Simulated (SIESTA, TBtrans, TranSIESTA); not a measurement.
# Transport through 7 atomic layers of GaAs(001), As-terminated, between Al(100) leads (relaxed at zero bias, lead layers held)

Aim: how much does the transmission of 7 atomic layers of GaAs(001), As-terminated, between Al(100) leads (relaxed at zero bias, lead layers held) hang on the level of theory, and what does each level cost? The current runs along the third cell vector; the first and last atoms are layers of the leads.

Main program and level: SIESTA 5.4.2, TranSIESTA 5.4.2 and TBtrans 5.4.2; PBE, numerical atomic orbitals (DZP), PseudoDojo norm-conserving files converted to PSML; other levels are named step by step, in the first sound run; inputs show where later runs differ.

### 1. Set-up

The cell holds 33 atoms: 26 Al, 4 As and 3 Ga. Cell: a = 4.040 Å, b = 4.040 Å, c = 35.792 Å, α = 90.0°, β = 90.0°, γ = 90.0°. Regions: left electrode layer, 8 atoms (8 Al); scattering region, 17 atoms (10 Al, 4 As and 3 Ga); right electrode layer, 8 atoms (8 Al). The structure's axis is c.

### 2. Relaxing the channel

Contact distances set the coupling to the leads, so they are relaxed before any transport step; the lead layers are held so that they stay copies of the electrode cell.

RELAX.fdf reads:

```
SystemLabel RELAX
NumberOfAtoms 33
NumberOfSpecies 3
%block ChemicalSpeciesLabel
  1 13 Al
  2 33 As
  3 31 Ga
%endblock ChemicalSpeciesLabel
LatticeConstant 1.0 Ang
%block LatticeVectors
  4.040000 0.000000 0.000000
  0.000000 4.040000 0.000000
  0.000000 0.000000 35.791878
%endblock LatticeVectors
AtomicCoordinatesFormat Ang
%block AtomicCoordinatesAndAtomicSpecies
  0.000000 0.000000 1.010000 1
  2.020000 2.020000 1.010000 1
  2.020000 0.000000 3.030000 1
  0.000000 2.020000 3.030000 1
  0.000000 0.000000 5.050000 1
  2.020000 2.020000 5.050000 1
  2.020000 0.000000 7.070000 1
  0.000000 2.020000 7.070000 1
  0.000000 0.000000 9.090000 1
  2.020000 2.020000 9.090000 1
  2.020000 0.000000 11.110000 1
  0.000000 2.020000 11.110000 1
  0.000000 0.000000 12.548749 2
  2.020000 0.000000 13.994479 3
  2.020000 2.020000 15.440209 2
  0.000000 2.020000 16.885939 3
  0.000000 0.000000 18.331669 2
  2.020000 0.000000 19.777399 3
  2.020000 2.020000 21.223129 2
  2.020000 0.000000 22.661878 1
  0.000000 2.020000 22.661878 1
  0.000000 0.000000 24.681878 1
  2.020000 2.020000 24.681878 1
  2.020000 0.000000 26.701878 1
  0.000000 2.020000 26.701878 1
  0.000000 0.000000 28.721878 1
  2.020000 2.020000 28.721878 1
  2.020000 0.000000 30.741878 1
  0.000000 2.020000 30.741878 1
  0.000000 0.000000 32.761878 1
  2.020000 2.020000 32.761878 1
  2.020000 0.000000 34.781878 1
  0.000000 2.020000 34.781878 1
%endblock AtomicCoordinatesAndAtomicSpecies
XC.Functional GGA
XC.Authors PBE
PAO.BasisSize DZP
PAO.EnergyShift 0.01 Ry
PAO.SplitNorm 0.15
Mesh.Cutoff 250 Ry
ElectronicTemperature 800 K
Spin non-polarized
MaxSCFIterations 70
SCF.MustConverge true
SCF.DM.Tolerance 0.001
SCF.H.Tolerance 0.01 eV
SCF.Mixer.Method Pulay
SCF.Mixer.Weight 0.05
SCF.Mixer.History 10
WriteMullikenPop 1
%block kgrid.MonkhorstPack
  4 0 0 0.0
  0 4 0 0.0
  0 0 1 0.0
%endblock kgrid.MonkhorstPack
Diag.ParallelOverK true
MD.TypeOfRun Broyden
MD.Steps 16
MD.MaxForceTol 0.08 eV/Ang
MD.MaxDispl 0.15 Ang
Geometry.Must.Converge false
WriteForces true
WriteMDXmol true
%block Geometry.Constraints
  atom [1 -- 8]
  atom [26 -- 33]
%endblock Geometry.Constraints
```

The run is started by

```sh
OMP_NUM_THREADS=1 mpirun -n 4 siesta RELAX.fdf > relax.out
```

Log:

```text
[set-up: chosen lines alone; mixer, timer, moment and ruler lines and repeats of a warning are left out throughout]
                           *  WELCOME TO SIESTA  *
reinit: Reading from file RELAX.fdf
reinit: System Label: RELAX
Semicore shell(s) with 10 electrons included in the valence for As
Semicore shell(s) with 10 electrons included in the valence for Ga
%block PAO.Basis                 # Define Basis set
# WARNING: This information might be incomplete!
Al                    2                    # Species label, number of l-shells
 n=3   0   2                         # n, l, Nzeta
   6.130      4.449
   1.000      1.000
 n=3   1   2 P   1                   # n, l, Nzeta, Polarization, NzetaPol
   7.969      5.883
   1.000      1.000
As                    4                    # Species label, number of l-shells
 n=4   0   2                         # n, l, Nzeta
   4.878      3.442
   1.000      1.000
 n=4   1   2                         # n, l, Nzeta
   6.330      4.543
   1.000      1.000
 n=3   2   1                         # n, l, Nzeta
   2.547
   1.000
 n=4   2   1                         # n, l, Nzeta
   6.330
   1.000
Ga                    4                    # Species label, number of l-shells
 n=4   0   2                         # n, l, Nzeta
   5.761      4.135
   1.000      1.000
 n=4   1   2                         # n, l, Nzeta
   7.969      5.866
   1.000      1.000
 n=3   2   1                         # n, l, Nzeta
   3.094
   1.000
 n=4   2   1                         # n, l, Nzeta
   7.969
   1.000
%endblock PAO.Basis
siesta: System type = bulk
initatomlists: Number of atoms, orbitals, and projectors:     33   464   594
redata: Spin configuration                          = none
redata: Mesh Cutoff                                 =   250.0000 Ry
redata: Max. number of SCF Iter                     =       70
Total number of electrons:   177.000000
siesta: k-grid: Number of k-points = 11
  [ 1 -- 8 ]
  [ 26 -- 33 ]
                        Begin Broyden opt. move =      0
Attempting to read DM from file... Failed...
InitMesh: MESH = 40 x 40 x 360 = 576000
InitMesh: Mesh cutoff (required, used) =   250.000   270.931 Ry
[...]
iscf     Eharris(eV)        E_KS(eV)     FreeEng(eV)     dDmax    Ef(eV) dHmax(eV)
   scf:    1   -19097.653817   -19337.592229   -19337.757961  1.654880 -4.487293 60.067305
   scf:    2   -14658.638053   -18030.118741   -18030.354267  0.987755 -3.974499244.253945
   scf:    3   -19187.918575   -19407.166865   -19407.342903  0.882457 -4.307760 20.879398
   scf:    4   -19419.235017   -19415.706157   -19415.887440  0.040903 -4.272948  8.217117
   scf:    5   -19414.776760   -19416.288635   -19416.470954  0.049082 -4.232998  4.567709
   scf:    6   -19416.705206   -19416.686612   -19416.869810  0.027766 -4.252558  2.553855
   scf:    7   -19416.710320   -19416.705110   -19416.888438  0.003914 -4.254722  2.650539
   scf:    8   -19416.755342   -19416.795448   -19416.979361  0.034745 -4.262666  1.922391
   scf:    9   -19416.571199   -19416.842810   -19417.027161  0.065851 -4.305993  2.617036
   scf:   10   -19416.951946   -19416.915364   -19417.099048  0.007533 -4.301414  1.270465
   scf:   11   -19416.878620   -19416.930166   -19417.113159  0.013108 -4.302453  0.901399
   scf:   12   -19416.870653   -19416.928639   -19417.112430  0.012402 -4.312152  0.871569
[... 158 or more further cycles, with the geometry moves between them ...]
   scf:    4   -19420.159640   -19402.285416   -19402.441633  0.055901 -4.378209 28.983120
   scf:    5   -19419.180671   -19411.967785   -19412.125333  0.025954 -4.370050 18.128982
   scf:    6   -19419.199121   -19418.229755   -19418.390553  0.037453 -4.362134  1.604868
   scf:    7   -19418.291539   -19418.269614   -19418.430332  0.002275 -4.364297  0.803822
   scf:    8   -19418.279551   -19418.281173   -19418.442161  0.001790 -4.364494  0.238079
   scf:    9   -19418.255213   -19418.273723   -19418.434374  0.001985 -4.365355  0.656526
   scf:   10   -19418.284949   -19418.280891   -19418.441737  0.001073 -4.364960  0.263481
   scf:   11   -19418.255625   -19418.270841   -19418.431522  0.001476 -4.364890  0.766171
   scf:   12   -19418.278609   -19418.282168   -19418.443210  0.002834 -4.364127  0.104355
   scf:   13   -19418.282331   -19418.282405   -19418.443419  0.000505 -4.364061  0.023708
   scf:   14   -19418.282431   -19418.282427   -19418.443437  0.000431 -4.364034  0.015237
   scf:   15   -19418.282445   -19418.282436   -19418.443441  0.000137 -4.364068  0.007925
SCF Convergence by DM+H criterion
max |DM_out - DM_in|         :     0.0001373226
max |H_out - H_in|      (eV) :     0.0079250508
SCF cycle converged after 15 iterations
[...]
siesta: E_KS(eV) =           -19418.2824
[...]
Max    0.069245    constrained
[...]
outcoor: Relaxed atomic coordinates (Ang):
[...]
siesta: Final energy (eV):
siesta:  Band Struct. =   -3185.788866
siesta:       Kinetic =   14041.476242
siesta:       Hartree =   46753.788939
siesta:         Edftu =       0.000000
siesta:       Eso     =       0.000000
siesta:    Ext. field =       0.000000
siesta:         Exch. =   -4734.680016
siesta:         Corr. =    -334.777406
siesta:     Bulk bias =       0.000000
siesta:   Exch.-corr. =   -5069.457421
siesta:  Ion-electron = -107110.099995
siesta:       Ion-ion =   31966.009800
siesta:       Ekinion =       0.000000
siesta: D3 dispersion =       0.000000
siesta:         Total =  -19418.282436
siesta:         Fermi =      -4.364068
[...]
WARNING: BASIS_ENTHALPY and BASIS_HARRIS_ENTHALPY files are deprecated. They will be removed in future releases.
[...]
Job completed
Job completed
```

Run time: 15 min. Hardware: 4 MPI ranks of Arm Neoverse V2, shared host; peak memory 1.8 GiB.

Step by step:

```tsv
step	energy less that of the first step (eV)
1	0.0000
2	-0.4108
3	-1.0090
4	-1.1045
5	-1.2214
6	-1.2492
7	-1.3013
8	-1.3115
9	-1.3227
10	-1.3301
```

The atoms that moved most (Å):

```tsv
atom	dx	dy	dz	length
Al20	0.000	0.000	0.398	0.398
Al11	0.000	0.000	-0.373	0.373
Al23	0.000	0.000	0.237	0.237
Al21	0.000	0.000	0.210	0.210
Al12	0.000	0.000	-0.191	0.191
Al9	0.000	0.000	-0.185	0.185
Al22	0.000	0.000	0.142	0.142
Ga14	0.000	0.000	0.119	0.119
```

The relaxed structure:

```cif
data_structure
_symmetry_space_group_name_H-M 'P 1'
_symmetry_Int_Tables_number 1
_cell_length_a 4.0400
_cell_length_b 4.0400
_cell_length_c 35.7919
_cell_angle_alpha 90.000
_cell_angle_beta 90.000
_cell_angle_gamma 90.000
_cell_volume 584.18
loop_
_atom_site_label
_atom_site_type_symbol
_atom_site_fract_x
_atom_site_fract_y
_atom_site_fract_z
_atom_site_occupancy
Al1 Al 0.00000 0.00000 0.02822 1
Al2 Al 0.50000 0.50000 0.02822 1
Al3 Al 0.50000 0.00000 0.08466 1
Al4 Al 0.00000 0.50000 0.08466 1
Al5 Al 0.00000 0.00000 0.14109 1
Al6 Al 0.50000 0.50000 0.14109 1
Al7 Al 0.50000 0.00000 0.19753 1
Al8 Al 0.00000 0.50000 0.19753 1
Al9 Al 0.00000 0.00000 0.24880 1
Al10 Al 0.50000 0.50000 0.25125 1
Al11 Al 0.50000 0.00000 0.29998 1
Al12 Al 0.00000 0.50000 0.30506 1
As13 As 0.00000 0.00000 0.35229 1
Ga14 Ga 0.50000 0.00000 0.39431 1
As15 As 0.50000 0.50000 0.43305 1
Ga16 Ga 0.00000 0.50000 0.47178 1
As17 As 0.00000 0.00000 0.51051 1
Ga18 Ga 0.50000 0.00000 0.54938 1
As19 As 0.50000 0.50000 0.59163 1
Al20 Al 0.50000 0.00000 0.64428 1
Al21 Al 0.00000 0.50000 0.63902 1
Al22 Al 0.00000 0.00000 0.69355 1
Al23 Al 0.50000 0.50000 0.69622 1
Al24 Al 0.50000 0.00000 0.74827 1
Al25 Al 0.00000 0.50000 0.74862 1
Al26 Al 0.00000 0.00000 0.80247 1
Al27 Al 0.50000 0.50000 0.80247 1
Al28 Al 0.50000 0.00000 0.85891 1
Al29 Al 0.00000 0.50000 0.85891 1
Al30 Al 0.00000 0.00000 0.91534 1
Al31 Al 0.50000 0.50000 0.91534 1
Al32 Al 0.50000 0.00000 0.97178 1
Al33 Al 0.00000 0.50000 0.97178 1
```

This step gave:

```yaml
free_energy: -19418.4434 eV
fermi_energy: -4.364 eV
orbitals: 464
largest_force_component_on_a_free_atom: 0.06925 eV/Å
geometry_steps: 11
```

The path lists 10 of the run's 11 geometries; the energy of the last one is missing from the table. From the first geometry to the last the energy changes by -1.34 eV.

### 3. One principal layer of the lead

This step: PBE, numerical atomic orbitals (DZP), PseudoDojo norm-conserving files converted to PSML; periodic bulk run (SIESTA 5.4.2).

System of this step: principal layer of the lead. The structure is cubic, space group Fm-3m (No. 225). Conventional cell: a = 4.040 Å, b = 4.040 Å, c = 4.040 Å, α = 90.00°, β = 90.00°, γ = 90.00°. Nearest to Al lie 12 Al at 2.86 Å.

First the electrode alone: a periodic run of one principal layer, saved for the self-energies. Its Fermi level is the reference for all that follows.

ELEC.fdf reads:

```
SystemLabel ELEC
NumberOfAtoms 8
NumberOfSpecies 3
%block ChemicalSpeciesLabel
  1 13 Al
  2 33 As
  3 31 Ga
%endblock ChemicalSpeciesLabel
LatticeConstant 1.0 Ang
%block LatticeVectors
  4.040000 0.000000 0.000000
  0.000000 4.040000 0.000000
  0.000000 0.000000 8.080000
%endblock LatticeVectors
AtomicCoordinatesFormat Ang
%block AtomicCoordinatesAndAtomicSpecies
  0.000000 0.000000 1.010000 1
  2.020000 2.020000 1.010000 1
  2.020000 0.000000 3.030000 1
  0.000000 2.020000 3.030000 1
  0.000000 0.000000 5.050000 1
  2.020000 2.020000 5.050000 1
  2.020000 0.000000 7.070000 1
  0.000000 2.020000 7.070000 1
%endblock AtomicCoordinatesAndAtomicSpecies
XC.Functional GGA
XC.Authors PBE
PAO.BasisSize DZP
PAO.EnergyShift 0.01 Ry
PAO.SplitNorm 0.15
Mesh.Cutoff 250 Ry
ElectronicTemperature 300 K
Spin non-polarized
MaxSCFIterations 200
SCF.MustConverge true
SCF.DM.Tolerance 0.0001
SCF.H.Tolerance 0.001 eV
SCF.Mixer.Method Pulay
SCF.Mixer.Weight 0.05
SCF.Mixer.History 10
WriteMullikenPop 1
%block kgrid.MonkhorstPack
  6 0 0 0.0
  0 6 0 0.0
  0 0 12 0.0
%endblock kgrid.MonkhorstPack
Diag.ParallelOverK true
TS.HS.Save true
TS.DE.Save true
```

The run is started by

```sh
OMP_NUM_THREADS=1 mpirun -n 4 siesta ELEC.fdf > dzp.lead.out
```

Log:

```text
[set-up: chosen lines alone; mixer, timer, moment and ruler lines and repeats of a warning are left out throughout]
                           *  WELCOME TO SIESTA  *
reinit: Reading from file ELEC.fdf
reinit: System Label: ELEC
Semicore shell(s) with 10 electrons included in the valence for As
Semicore shell(s) with 10 electrons included in the valence for Ga
%block PAO.Basis                 # Define Basis set
# WARNING: This information might be incomplete!
Al                    2                    # Species label, number of l-shells
 n=3   0   2                         # n, l, Nzeta
   6.130      4.449
   1.000      1.000
 n=3   1   2 P   1                   # n, l, Nzeta, Polarization, NzetaPol
   7.969      5.883
   1.000      1.000
As                    4                    # Species label, number of l-shells
 n=4   0   2                         # n, l, Nzeta
   4.878      3.442
   1.000      1.000
 n=4   1   2                         # n, l, Nzeta
   6.330      4.543
   1.000      1.000
 n=3   2   1                         # n, l, Nzeta
   2.547
   1.000
 n=4   2   1                         # n, l, Nzeta
   6.330
   1.000
Ga                    4                    # Species label, number of l-shells
 n=4   0   2                         # n, l, Nzeta
   5.761      4.135
   1.000      1.000
 n=4   1   2                         # n, l, Nzeta
   7.969      5.866
   1.000      1.000
 n=3   2   1                         # n, l, Nzeta
   3.094
   1.000
 n=4   2   1                         # n, l, Nzeta
   7.969
   1.000
%endblock PAO.Basis
siesta: System type = bulk
initatomlists: Number of atoms, orbitals, and projectors:      8   104   144
redata: Spin configuration                          = none
redata: Mesh Cutoff                                 =   250.0000 Ry
redata: Max. number of SCF Iter                     =      200
Total number of electrons:    24.000000
siesta: k-grid: Number of k-points = 240
Attempting to read DM from file... Failed...
InitMesh: MESH = 40 x 40 x 80 = 128000
InitMesh: Mesh cutoff (required, used) =   250.000   270.931 Ry
[...]
iscf     Eharris(eV)        E_KS(eV)     FreeEng(eV)     dDmax    Ef(eV) dHmax(eV)
   scf:    1     -481.147453     -503.927967     -503.934784  1.649032 -4.636095  0.067310
   scf:    2     -503.929776     -503.928872     -503.935675  0.001825 -4.638046  0.063763
   scf:    3     -503.944680     -503.936961     -503.943513  0.031350 -4.674438  0.000718
   scf:    4     -503.936961     -503.936961     -503.943513  0.000088 -4.674454  0.000393
SCF Convergence by DM+H criterion
max |DM_out - DM_in|         :     0.0000877021
max |H_out - H_in|      (eV) :     0.0003925627
SCF cycle converged after 4 iterations
[...]
siesta: E_KS(eV) =             -503.9370
[...]
Max    0.000000    constrained
[...]
siesta: Final energy (eV):
siesta:  Band Struct. =    -218.886643
siesta:       Kinetic =     184.733382
siesta:       Hartree =       0.758934
siesta:         Edftu =       0.000000
siesta:       Eso     =       0.000000
siesta:    Ext. field =       0.000000
siesta:         Exch. =    -201.165648
siesta:         Corr. =     -34.619771
siesta:     Bulk bias =       0.000000
siesta:   Exch.-corr. =    -235.785420
siesta:  Ion-electron =    -168.999287
siesta:       Ion-ion =    -284.644571
siesta:       Ekinion =       0.000000
siesta: D3 dispersion =       0.000000
siesta:         Total =    -503.936961
siesta:         Fermi =      -4.674454
[...]
WARNING: BASIS_ENTHALPY and BASIS_HARRIS_ENTHALPY files are deprecated. They will be removed in future releases.
[...]
Mulliken Atomic Populations:
Atom #   charge [q] valence [e]  Species
     1     0.000000    3.000000  Al
     2     0.000000    3.000000  Al
     3     0.000000    3.000000  Al
     4    -0.000000    3.000000  Al
     5     0.000000    3.000000  Al
     6    -0.000000    3.000000  Al
     7    -0.000000    3.000000  Al
     8    -0.000000    3.000000  Al
--------------------
 Total     0.000000
[...]
Job completed
Job completed
```

It took 13 s on 4 MPI ranks; peak memory 0.91 GiB.

Numbers from this step:

```yaml
free_energy: -503.9435 eV
fermi_energy: -4.674 eV
orbitals: 104
largest_coupling_past_the_next_principal_layer: 0 eV
```

SIESTA lists orbital radii in bohr. The longest on the lead's atoms, 7.97 bohr, is 4.22 Å, so two such orbitals overlap up to 8.43 Å; the nearest atoms of layers two apart are 10.30 Å apart. The projectors of the pseudopotentials let the Hamiltonian reach a little farther than the overlap.

A principal layer may touch only the next one. The stored Hamiltonian has no element past the next layer.

(Continued in part 2 of 4.)

[Logs are printed without paths, hosts, clocks, repeated set-up lines and the standing remarks that a program may print on its own settings, such as how far it seeks lower states.]

[Hosts, paths, dates, database ids (printed as entryN), source tags and the programs' standing remarks are cut or masked in the printed files.]

[The hand estimate by Mott's formula is printed only where it lies within 25 % of the full integral.]
